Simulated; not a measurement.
# λ, α²F and ρ(T) of LiRe2 in the C11b ordering, part 2 of 4

Each step names its level of theory.

So far. Step 4 (Relaxing cell and atoms): The largest force is now 7.2e-5 eV/Å and the largest stress component 0.0034 GPa. Step 5 (Tight relaxation): The largest force is now 2.1e-4 eV/Å and the largest stress component 0.0030 GPa, small enough for phonons.

The structure was built from a prototype and need not be the compound's stable phase.

### Step 6. Lattice stability: q 2×2×2, k 6×6×6

Level of this step: DFT PBE, scalar-relativistic, plane waves, PAW.

Before any scattering is computed, the phonons show whether the structure is a minimum.

File input.yaml:

```yaml
crystal:
  lattice:
    - [3.123095137, 0.0, -1.6103e-06]
    - [0.0, 3.123095137, -1.6103e-06]
    - [1.5615497665, 1.5615497665, 4.2629030529]
  atoms:
    - { symbol: Li, position: [0.0, 0.0, 0.0] }
    - { symbol: Re, position: [0.6729436127, 0.6729436127, 0.6541127745] }
    - { symbol: Re, position: [0.3270563873, 0.3270563873, 0.3458872255] }
kpoints:
  mp_grid: { grid: [6, 6, 6] }
hamiltonian:
  xc: pbe
scf:
  occupations: { method: methfessel_paxton, width: 0.2 }
output:
  eigenvalues: true
phonons:
  method: dfpt
  qmesh: [2, 2, 2]
  temperatures: { t_max: 1000, t_step: 50 }
  qpath:
    path:
      - [[0.0, 0.0, 0.0], [0.5, 0.5, 0.5], [0.5, 0.5, 0.75], [0.5, 0.0, 0.5], [0.0, 0.0, 0.0], [0.0, 0.0, 0.5], [0.43290824, 0.0, 0.71645412]]
      - [[0.56709176, 0.0, 0.28354588], [0.0, 0.0, 0.0]]
      - [[0.5, 0.5, 0.5], [0.56709176, 0.43290824, 0.5]]
      - [[0.43290824, 0.43290824, 0.93290824], [0.0, 0.0, 0.5]]
    npoints: 10
```

Started as:

```
$ dft run input.yaml --threads 4 --pin off --max-ram 8192MiB --backend cpu --events-out ev --progress --plain --runs-dir out
```

Numbers of over 12 decimals in the logs are rounded to 6 here.

The log of the run:

```text
[...]
Crystal: 3 atoms, lattice volume = 41.579 Å³
Basis set: ecut = 420 eV, 795 PW (Γ), exchange–correlation on 72×72×72 points (8 copies of the dense FFT grid, shifted against one another)
Bands: 21, of which v1, the nominal top of the filled ones, is band 17 counted from 1 (16 counted from 0)
Symmetry: 16 space group operations
k-points: 30 of 216
[...]
SCF iter   1: F=—  HF=-21940.009339 eV  |F-HF|=—  |Δ(HF+E_count)|=         —  Δρ=9.00e-3  dr2=1.35e-2  ethr=1.77e-3  ⟨swp⟩=4.8  Hψ=2484  notcnv=0
[...]
SCF iter   9: F=-21940.009406 eV  HF=-21940.009406 eV  |F-HF|=1.09e-11  |Δ(HF+E_count)|=    0.00e0  S|Δr|=    0.00e0  Δρ=6.29e-8  dr2=2.50e-12  ethr=1.00e-12  ⟨swp⟩=5.2  Hψ=2497  notcnv=0
SCF 1 converged in 9 iterations: F = -21940.009406 eV  dr2 = 2.50e-12
[...]
phonons: the bands overlap, so this run is a metal and interpolates without the dipole-dipole term. If the crystal is really an insulator or semiconductor, its LO-TO splitting is missing
NSCF: frozen V_eff on 30 k-points
[...]
DFPT response loops at q = (0, 0, 0) (fractional): preconditioner auto → Kerker (q_TF=auto, 2.625 Å⁻¹) (partly filled bands, converged f_vac=0.000); β = 1.00, the filter's whole step (`scf.mixing.beta` (0.50) is not read by the response loops under this deck's `scf.mixing.preconditioner`; to damp them name `kerker` or `kerker_dos`, under which they read `scf.mixing.beta`, and type it under 1.00, their step now; both keys bind the ground state too); Broyden in place of MSR1
[...]
SCF converged after 9 iterations
Stability not checked: this state was not tested for a lower state beside it, because cold or Methfessel-Paxton smearing, or corrected tetrahedra, fill the levels in a way that the test cannot read (fill_not_monotonic; see scf.lower_state_search)
Free energy (F): -21940.009406 eV
[...]
Internal energy: -21940.008768 eV  (E = F + TS)
E sigma→0 (E₀):  -21940.009246 eV
Entropy (-TS):   -0.000638 eV (-0.213 meV/atom)
Fermi energy:    17.439808 eV
[...]
--- Band table (eV; the first three rows and the last of 30) ---
  k-point 0: bands = [... 13 lower, 16.0810, 16.8522, 16.8522, 17.1009, 17.6794, 17.6794, 21.0189, 23.4542]
  k-point 1: bands = [... 13 lower, 16.1024, 16.5322, 16.5322, 17.2619, 18.1708, 18.1708, 20.9673, 21.8062]
  k-point 2: bands = [... 13 lower, 16.1462, 16.1872, 16.1872, 17.5882, 18.9328, 18.9328, 20.8639, 20.9005]
  k-point 29: bands = [... 13 lower, 15.6247, 16.6593, 17.2452, 19.5953, 19.6864, 19.8288, 19.9103, 21.2563]
--- Phonons (Γ-DFPT): 4 representative perturbations + reference (Σ response iterations 14) ---
  ASR residual: 3.321e-5 → 0.000e0 eV/Å²; symmetrization residual: 1.125e-6 eV/Å²
  ASR residual per site (eV/Å²): 3.07e-5 3.32e-5 3.32e-5
  Γ frequencies (cm⁻¹): 0.00 0.00 0.00 135.69 135.69 150.08 471.35 471.35 543.07
--- Phonons (arbitrary-q DFPT): 4 irreducible q on the 2×2×2 mesh ---
  q = [0.0000, 0.0000, 0.0000] (star 1, of the zone-centre solve; hermiticity 2.35e-7, symmetrization 1.41e-8): -0.00 0.00 0.00 135.69 135.69 150.08 471.35 471.35 543.07
  q = [0.0000, 0.0000, -0.5000] (star 1, 4 solved perturbations in 272 linear systems a pass and spin channel, the states on 112 of 216 k-point pairs; hermiticity 7.98e-8, symmetrization 2.17e-8): 61.99 61.99 85.31 142.68 142.68 187.90 468.86 468.86 532.81
[...]
sum rule: each row above includes the acoustic sum rule's correction from the zone centre's row sums; it moved no ω² by more than (1.10 cm⁻¹)²
  mesh force constants: q→R imaginary residual 1.10e-17; ASR residual 3.321e-5 → 0.000e0 eV/Å²; symmetrization residual 1.066e-14 eV/Å²
  interpolated dispersion: 94 rows × 9 modes
  density of states and harmonic sums: on the 22×22×16 q-mesh, interpolated from the force constants of a 2×2×2 supercell (no non-analytic term)
  largest difference from the sums on the solved wave vectors: F 8.58e-2 eV, S 1.18e-4 and C_V 3.23e-5 eV/K
  zero-point energy: 0.135487 eV/cell   skipped modes (ω ≤ 0): 3   left out of the sums: 4.30e-5 of the cell's modes: C_V's classical limit lies that fraction below 3 k_B per atom; for a crystal, a wire or a layer, F and S can be off by more, and a phonons.interpolated_qmesh denser along its periods is the remedy for the sampling
```

It took 33 s on 4 threads of Arm Neoverse V2, shared host; peak memory 0.6 GiB.

Numbers from this step:

* zero point energy: 0.1355 eV/cell
* share of imaginary modes in the plain interpolation between solved wavevectors: 0
* highest frequency, solved or plainly interpolated: 543.1 cm⁻¹
* Debye temperature (second moment): 562 K

Solved on the 2×2×2 mesh alone; all other wavevectors are interpolated. The phonon branches at the labelled points (cm⁻¹):

```tsv
point	branch 1	branch 2	branch 3	branch 4	branch 5	branch 6	branch 7	branch 8	branch 9
Γ	0	0	0	136	136	150	471	471	543
halfway	60	80	90	140	150	165	468	470	540
X	56	63	120	134	146	181	464	470	540
halfway	61	65	107	134	156	178	465	469	540
P	59	85	85	135	169	169	467	467	540
halfway	73	86	104	138	167	169	467	469	539
N	81	93	121	122	168	175	468	471	537
halfway	61	76	84	135	153	156	469	471	540
Γ	0	0	0	136	136	150	471	471	543
halfway	43	43	57	139	139	171	470	470	538
M	62	62	85	143	143	188	469	469	533
halfway	62	83	93	141	160	182	469	470	534
S	58	112	114	129	170	175	468	471	536
jump to S0	58	112	114	129	170	175	468	471	536
halfway	73	82	83	133	147	158	469	471	540
Γ	0	0	0	136	136	150	471	471	543
jump to X	56	63	120	134	146	181	464	470	540
halfway	51	70	120	134	146	180	464	470	540
R	47	82	119	134	147	179	464	470	540
jump to G	47	82	119	134	147	179	464	470	540
halfway	54	98	112	148	148	177	468	470	535
M	62	62	85	143	143	188	469	469	533
```

The phonon branches as a text plot (rows in cm⁻¹; labels by their first letter):

```
    532 |********************************************************
    509 |
    487 |
    464 |********************************************************
    441 |
    419 |
    396 |
    373 |
    351 |
    328 |
    305 |
    283 |
    260 |
    238 |
    215 |
    192 |                              *****                  ***
    170 |    *******************     **     *******    *******
    147 |***********  ***      ***************   ****************
    124 |        *****   ********  *          **************
    102 |   * ***   *  *** ****             *******      * ***
     79 |  *****    *************      ******   ****    *    ****
     57 | **************        **    ***** ****    *  ** ***** *
     34 |***                     **  **              *   *
     11 |*                         **                 *
         Γ        X  P      N      Γ     M    S|S     ΓR|G      M
```

Lowest modes at the softest wavevector of the mesh. The modes at q = (0.500, 0.500, 0.500) (shares of kinetic energy by element, %):

```tsv
mode	frequency (cm⁻¹)	Li %	Re %
1	55.5	1	99
2	62.6	0	100
3	120.3	0	100
4	133.5	0	100
5	146.2	2	98
6	180.7	0	100
```

Displacements in mode 1 (55.5 cm⁻¹), the largest set to 1, in the home cell:
```
Li1  0.68 -0.68  0.00
Re2  1.00 -1.00  0.00
Re3 -1.00  1.00  0.00
```

Displacements in mode 6 (180.7 cm⁻¹), the largest set to 1, in the home cell:
```
Li1  0.00  0.00  0.00
Re2 -1.00  1.00  0.00
Re3 -1.00  1.00  0.00
```

Among the solved wavevectors the lowest mode, translations apart, is 55.5 cm⁻¹, so these are real on this k mesh.

### Step 7. Resistivity: q 2×2×2, k 6×6×6, scattering 8×8×8

A first run on coarse meshes.

input.yaml: that of step 6 with these lines changed.

```diff
@@ -28 +28,5 @@
     npoints: 10
+  electrical_resistivity:
+    mesh: [8, 8, 8]
+    temperatures: [20.0, 50.0, 77.0, 100.0, 150.0, 200.0, 300.0, 400.0, 600.0, 800.0]
+  electron_occupations: "off"
```

The log of the run:

```text
[...]
Crystal: 3 atoms, lattice volume = 41.579 Å³
Basis set: ecut = 420 eV, 795 PW (Γ), exchange–correlation on 72×72×72 points (8 copies of the dense FFT grid, shifted against one another)
Bands: 21, of which v1, the nominal top of the filled ones, is band 17 counted from 1 (16 counted from 0)
Symmetry: 16 space group operations
k-points: 30 of 216
[...]
SCF iter   1: F=—  HF=-21940.009339 eV  |F-HF|=—  |Δ(HF+E_count)|=         —  Δρ=9.00e-3  dr2=1.35e-2  ethr=1.77e-3  ⟨swp⟩=4.8  Hψ=2484  notcnv=0
[...]
SCF iter   9: F=-21940.009406 eV  HF=-21940.009406 eV  |F-HF|=1.09e-11  |Δ(HF+E_count)|=    0.00e0  S|Δr|=    0.00e0  Δρ=6.29e-8  dr2=2.50e-12  ethr=1.00e-12  ⟨swp⟩=5.2  Hψ=2497  notcnv=0
SCF 1 converged in 9 iterations: F = -21940.009406 eV  dr2 = 2.50e-12
[...]
SCF iter   1: F=—  HF=-21940.009339 eV  |F-HF|=—  |Δ(HF+E_count)|=         —  Δρ=9.00e-3  dr2=1.35e-2  ethr=1.77e-3  ⟨swp⟩=4.8  Hψ=2484  notcnv=0
[...]
SCF iter   9: F=-21940.009406 eV  HF=-21940.009406 eV  |F-HF|=7.28e-12  |Δ(HF+E_count)|=    0.00e0  S|Δr|=    0.00e0  Δρ=6.27e-8  dr2=2.52e-12  ethr=1.00e-12  ⟨swp⟩=2.3  Hψ=1254  notcnv=0
SCF 2 converged in 9 iterations: F = -21940.009406 eV  dr2 = 2.52e-12
[...]
SCF converged after 9 iterations
[...]
Free energy (F): -21940.009406 eV
[...]
Internal energy: -21940.008768 eV  (E = F + TS)
E sigma→0 (E₀):  -21940.009246 eV
Entropy (-TS):   -0.000638 eV (-0.213 meV/atom)
Fermi energy:    17.439808 eV
[...]
--- Band table (eV; the first three rows and the last of 30) ---
  k-point 0: bands = [... 13 lower, 16.0810, 16.8522, 16.8522, 17.1009, 17.6794, 17.6794, 21.0189, 23.4542]
  k-point 1: bands = [... 13 lower, 16.1024, 16.5322, 16.5322, 17.2619, 18.1708, 18.1708, 20.9673, 21.8062]
  k-point 2: bands = [... 13 lower, 16.1462, 16.1872, 16.1872, 17.5882, 18.9328, 18.9328, 20.8639, 20.9005]
  k-point 29: bands = [... 13 lower, 15.6247, 16.6593, 17.2452, 19.5953, 19.6864, 19.8288, 19.9103, 21.2563]
[...]
ASR residual: 3.467e-5 → 0.000e0 eV/Å²; symmetrization residual: 8.508e-7 eV/Å²
  ASR residual per site (eV/Å²): 2.83e-5 3.47e-5 3.47e-5
  Γ frequencies (cm⁻¹): 0.00 0.00 0.00 135.69 135.69 150.08 471.35 471.35 543.07
--- Phonons (arbitrary-q DFPT): 4 irreducible q on the 2×2×2 mesh ---
[...]
interpolated dispersion: 94 rows × 9 modes
[...]
--- Electrical resistivity: potentials and phonons of a 2×2×2 supercell ---
  scattering by harmonic phonons alone, with no dipole-dipole term; scattering by other electrons, impurities, surfaces and spin disorder is left out, and so is spin–orbit coupling
  the resistivity is that of a variational response, whose dependence on the energy is improved iteratively
  at the Fermi level of each mesh (of a tensor a third of its trace):
           mesh   spin    states/(eV spin)  plasma energy (eV)         λ      λ_tr    ħω_log (meV)
          8×8×8                     1.1418              5.5118    1.1168    0.9817          11.672
          4×4×4                     0.8797              3.2870    0.8211    0.7301          12.712
  resistivity on the deck's mesh, µΩ·cm:
     T (K)       trace/3  mesh converged            xx            yy            zz    lowest order   relaxation time
     20.00     1.9249e-1              no     1.4267e-1     1.4267e-1     2.9212e-1       3.3063e-1         2.0207e-1
     50.00      3.1113e0              no      2.3761e0      2.3761e0      4.5817e0        3.7057e0          3.2015e0
     77.00      7.0360e0              no      5.4528e0      5.4528e0      1.0202e1        7.8019e0          7.2468e0
    100.00      1.0491e1              no      8.1785e0      8.1785e0      1.5116e1        1.1370e1          1.0811e1
    150.00      1.7835e1              no      1.3983e1      1.3983e1      2.5538e1        1.9004e1          1.8377e1
    200.00      2.4960e1              no      1.9617e1      1.9617e1      3.5646e1        2.6460e1          2.5708e1
    300.00      3.8771e1              no      3.0545e1      3.0545e1      5.5221e1        4.0999e1          3.9904e1
    400.00      5.2217e1              no      4.1207e1      4.1207e1      7.4238e1        5.5267e1          5.3721e1
    600.00      7.8330e1              no      6.1964e1      6.1964e1      1.1106e2        8.3534e1          8.0531e1
    800.00      1.0321e2              no      8.1767e1      8.1767e1      1.4611e2        1.1164e2          1.0606e2
  mean free path at 20 K (of a tensor a third of its trace): 724 nm by what each carries, 474 by the Fermi surface alone
[...]
the resistivity times a path that all electrons share, by the Fermi surface of the deck's mesh alone (a third of the trace): 8.714e-16 Ω·m²
  not converged in the mesh (λ; λ_tr; the resistivity at 20 K by 138.01 %; the resistivity at 50 K by 172.17 %; the resistivity at 77 K by 185.47 %; the resistivity at 100 K by 190.67 %; the resistivity at 150 K by 194.40 %; the resistivity at 200 K by 196.17 %; the resistivity at 300 K by 200.71 %; the resistivity at 400 K by 205.44 %; the resistivity at 600 K by 212.37 %; the resistivity at 800 K by 216.50 %): betw [...]
  vibrations of 8 cells: unjudged by the run; compare a larger repeat
  the changes of the potential over all sites missed a rigid shift's by 0.00 % (the site terms' by 0.01 %)
  between the force constants' wavevectors the phonons are obtained by Fourier interpolation alone: phonons.electron_occupations is off
```

Wall time 61 s (4 threads); peak memory 0.6 GiB.

This step gave:

```yaml
resistivity_at_300_k: 38.77 μΩ cm, mean of the axes
coupling_constant_lambda: 1.117
density_of_states_at_the_fermi_level: 1.142 states/eV a spin and cell
log_mean_phonon_energy_omega_log: 11.67 meV
transport_coupling_constant_lambda_tr: 0.9467, 0.9467, 1.052 (xx, yy, zz)
drude_plasma_energy: 5.875, 5.875, 4.703 eV (xx, yy, zz)
resistivity_times_mean_free_path: 7.353, 7.353, 11.44 × 10⁻¹⁶ Ω m² (xx, yy, zz)
second_moment_phonon_energy_omega: 15.47 meV, from the broadened α²F curve
```

Resistivity, by row:

```tsv
T (K)	ρ_xx (μΩ cm)	ρ_yy	ρ_zz	ρ by Ziman's lowest order, mean	ρ by relaxation times, mean	within 2 % of the coarser mesh
20	0.1427	0.1427	0.2921	0.3306	0.2021	no
50	2.376	2.376	4.582	3.706	3.201	no
77	5.453	5.453	10.2	7.802	7.247	no
100	8.178	8.178	15.12	11.37	10.81	no
150	13.98	13.98	25.54	19	18.38	no
200	19.62	19.62	35.65	26.46	25.71	no
300	30.55	30.55	55.22	41	39.9	no
400	41.21	41.21	74.24	55.27	53.72	no
600	61.96	61.96	111.1	83.53	80.53	no
800	81.77	81.77	146.1	111.6	106.1	no
```

By its own test the run is not converged in the mesh. λ = 1.12 and 38.8 μΩ cm at 300 K. The run's own test puts 201 % between its two finest meshes on the component of the resistivity at 300 K that moves most, so it is not converged. By the run's own test λ moves by 26 % between its two finest scattering meshes.

### Step 8. Resistivity: q 2×2×2, k 8×8×8, scattering 12×12×12

The next rung changes the k mesh of the density and its response; the scattering mesh, which samples the Fermi surface.

input.yaml: that of step 7 with these lines changed.

```diff
@@ -10,3 +10,3 @@
 kpoints:
-  mp_grid: { grid: [6, 6, 6] }
+  mp_grid: { grid: [8, 8, 8] }
 hamiltonian:
@@ -29,4 +29,3 @@
   electrical_resistivity:
-    mesh: [8, 8, 8]
+    mesh: [12, 12, 12]
     temperatures: [20.0, 50.0, 77.0, 100.0, 150.0, 200.0, 300.0, 400.0, 600.0, 800.0]
-  electron_occupations: "off"
```

The log of the run:

```text
[...]
Crystal: 3 atoms, lattice volume = 41.579 Å³
Basis set: ecut = 420 eV, 795 PW (Γ), exchange–correlation on 72×72×72 points (8 copies of the dense FFT grid, shifted against one another)
Bands: 21, of which v1, the nominal top of the filled ones, is band 17 counted from 1 (16 counted from 0)
Symmetry: 16 space group operations
k-points: 59 of 512
[...]
400.00      3.7121e1              no      3.4174e1      3.4174e1      4.3013e1        3.9089e1          3.8343e1
    600.00      5.6678e1              no      5.2080e1      5.2080e1      6.5872e1        6.0224e1          5.8471e1
    800.00      7.5387e1              no      6.8870e1      6.8870e1      8.8420e1        8.1443e1          7.7734e1
[...]
vibrations of 8 cells: unjudged by the run; compare a larger repeat
[...]
[key lines of the parts left out:]
SCF converged after 9 iterations
Free energy (F): -21940.022970 eV
Fermi energy:    17.474701 eV
```

Run time: 1.9 min. Hardware: 4 threads; peak memory 0.9 GiB; 7.3 min of CPU time.

Numbers from this step:

- zero point energy: 0.1398 eV/cell
- highest frequency, solved or plainly interpolated: 535.2 cm⁻¹
- Debye temperature (second moment): 567 K
- resistivity at 300 K: 27.18 μΩ cm, mean of the axes
- coupling constant λ: 0.7714
- density of states at the Fermi level: 1.101 states/eV a spin and cell
- log mean phonon energy ħω_log: 14.52 meV
- transport coupling constant λ_tr: 0.6884, 0.6884, 0.7119 (xx, yy, zz)
- Drude plasma energy: 5.5, 5.5, 5.068 eV (xx, yy, zz)
- resistivity times mean free path: 7.865, 7.865, 9.543 × 10⁻¹⁶ Ω m² (xx, yy, zz)
- second-moment phonon energy ħω₂: 18.45 meV, from the broadened α²F curve

Phonon-limited, linearised Boltzmann equation on a 12x12x12 mesh. The resistivity by temperature; values in μΩ cm:

```tsv
temperature (K)	along x	along z
20	0.0647	0.101
50	1.47	2.04
77	3.88	5.11
100	6.14	7.93
150	11.0	14.0
200	15.8	19.9
300	25.0	31.5
400	34.2	43.0
600	52.1	65.9
800	68.9	88.4
```

By its own test the run is not converged in the mesh. λ = 0.771 and 27.2 μΩ cm at 300 K, against 1.12 and 38.8 in the run with q 2×2×2, k 6×6×6, scattering 8×8×8 (-30.9 % and -29.9 %). N(E_F) moves by -3.6 % and the coupling-weighted phonon energy by +19.3 %; λ goes as N/ω², which would give -32.2 % if the matrix elements stayed. The run's own test puts 21 % between its two finest meshes on the component of the resistivity at 300 K that moves most. By the run's own test λ moves by 13 % between its two finest scattering meshes.

### Step 9. Tight relaxation (PBEsol, PAW)

The cell is relaxed at this level, with tight thresholds.

Total energies of two functionals don't compare.

This step: DFT PBEsol, scalar-relativistic, plane waves, PAW.

File input.yaml:

```yaml
crystal:
  lattice:
    - [3.1232979, 0.0, -1.6104e-06]
    - [0.0, 3.1232979, -1.6104e-06]
    - [1.5616511476, 1.5616511476, 4.2621305074]
  atoms:
    - { symbol: Li, position: [0.0, 0.0, 0.0] }
    - { symbol: Re, position: [0.6729147709, 0.6729147709, 0.6541704582] }
    - { symbol: Re, position: [0.3270852291, 0.3270852291, 0.3458295418] }
kpoints:
  mp_grid: { grid: [10, 10, 10] }
hamiltonian:
  xc: pbesol
scf:
  occupations: { method: methfessel_paxton, width: 0.2 }
output:
  forces: true
  stress: true
  eigenvalues: true
relax:
  adjacent_minimum: "off"
  f_tol: 0.001
  max_steps: 60
  cell: { stress_tol: 0.01 }
```

The log of the run:

```text
[the first part of the log is left out]
  E_paw        = -17082.162567  (= ΣΔE_a)
  E_vpaw       = -303.563078  (= ΣTr[D̂ρ^β])
  E_aug_tail   = -0.000127  (compensation charges beyond the density's cutoff)
  E_ewald      = -3560.959778
  E_core_change = 0.466523  (= ΣΔE_core)
  E_smearing   = -0.001858  (= −TS)
  E_closure    = 0.000000  (closes the sum)
  Σ components = -21676.541197   (vs F -21676.541197, Δ=0.00e0)
[...]
--- Stress (GPa, compression-positive) ---
        0.001145       0.000000      -0.000000
       -0.000000       0.001145      -0.000000
       -0.000000      -0.000000      -0.002866
  P = ⅓ Tr σ = -0.0002 GPa (-0.002 kbar)
--- Band table (eV; the first three rows and the last of 102) ---
[...]
--- Relaxed structure (7 steps of the walk, 6 accepted, 1 SCFs on fresh bases) ---
[...]
cell:  # Å, volume = 40.2311 Å³
    - [3.089240, -4.106429291163041e-13, -1.5928418780413766e-6]
    - [-4.106429291153285e-13, 3.089240, -1.5928418780394841e-6]
    - [1.544622, 1.544622, 4.215587]
  atoms:
    - { symbol: Li, position: [0, 0, 0] }
    - { symbol: Re, position: [0.671762, 0.671762, 0.656476] }
    - { symbol: Re, position: [0.328238, 0.328238, 0.343524] }
```

Wall time 7.7 s (4 threads); peak memory 0.4 GiB.

Relaxation path:

```tsv
step	energy less that of the first step (eV)	largest force component (eV/Å)	pressure (GPa)	volume (Å³)
1	0.0000	0.3008	-6.61	41.58
2	0.0311	0.6919	11.61	38.63
3	-0.0260	0.0148	-0.49	40.41
4	-0.0262	0.0078	-0.24	40.33
5	-0.0265	0.0150	0.13	40.23
6	-0.0265	0.0041	0.05	40.23
7	-0.0265	0.0001	0.00	40.23
8	-0.0256	0.0000	0.00	40.23
```

The log counts 1 steps on a newly chosen plane-wave basis, not all of them marked here; energy and pressure can jump at such steps. Relaxation step 2 was tried and not accepted.

```tsv
conventional cell, symmetrised	before	after	change
a (Å)	3.123	3.089	-1.1 %
b (Å)	3.123	3.089	-1.1 %
c (Å)	8.524	8.431	-1.1 %
volume (Å³/atom)	13.86	13.41	-3.2 %
```

Final coordinates:

```xyz
3
Lattice="3.0892 0.0000 0.0000 0.0000 3.0892 0.0000 1.5446 1.5446 4.2156" Properties=species:S:1:pos:R:3 pbc="T T T"
Li    0.0000    0.0000    0.0000
Re    3.0892    3.0892    2.7674
Re    1.5446    1.5446    1.4482
```

This step gave:

```
pressure        : -1.92e-4 GPa
volume per atom : 13.41 Å³
```

The largest force is now 1.3e-6 eV/Å and the largest stress component 0.0029 GPa, small enough for phonons.

(Part 2 of 4 ends here.)

[Logs are printed without paths, hosts, clocks, repeated set-up lines and the standing remarks that a program may print on its own settings, such as how far it seeks lower states.]

[Hosts, paths, dates, database ids (printed as entryN), source tags and the programs' standing remarks are cut or masked in the printed files.]
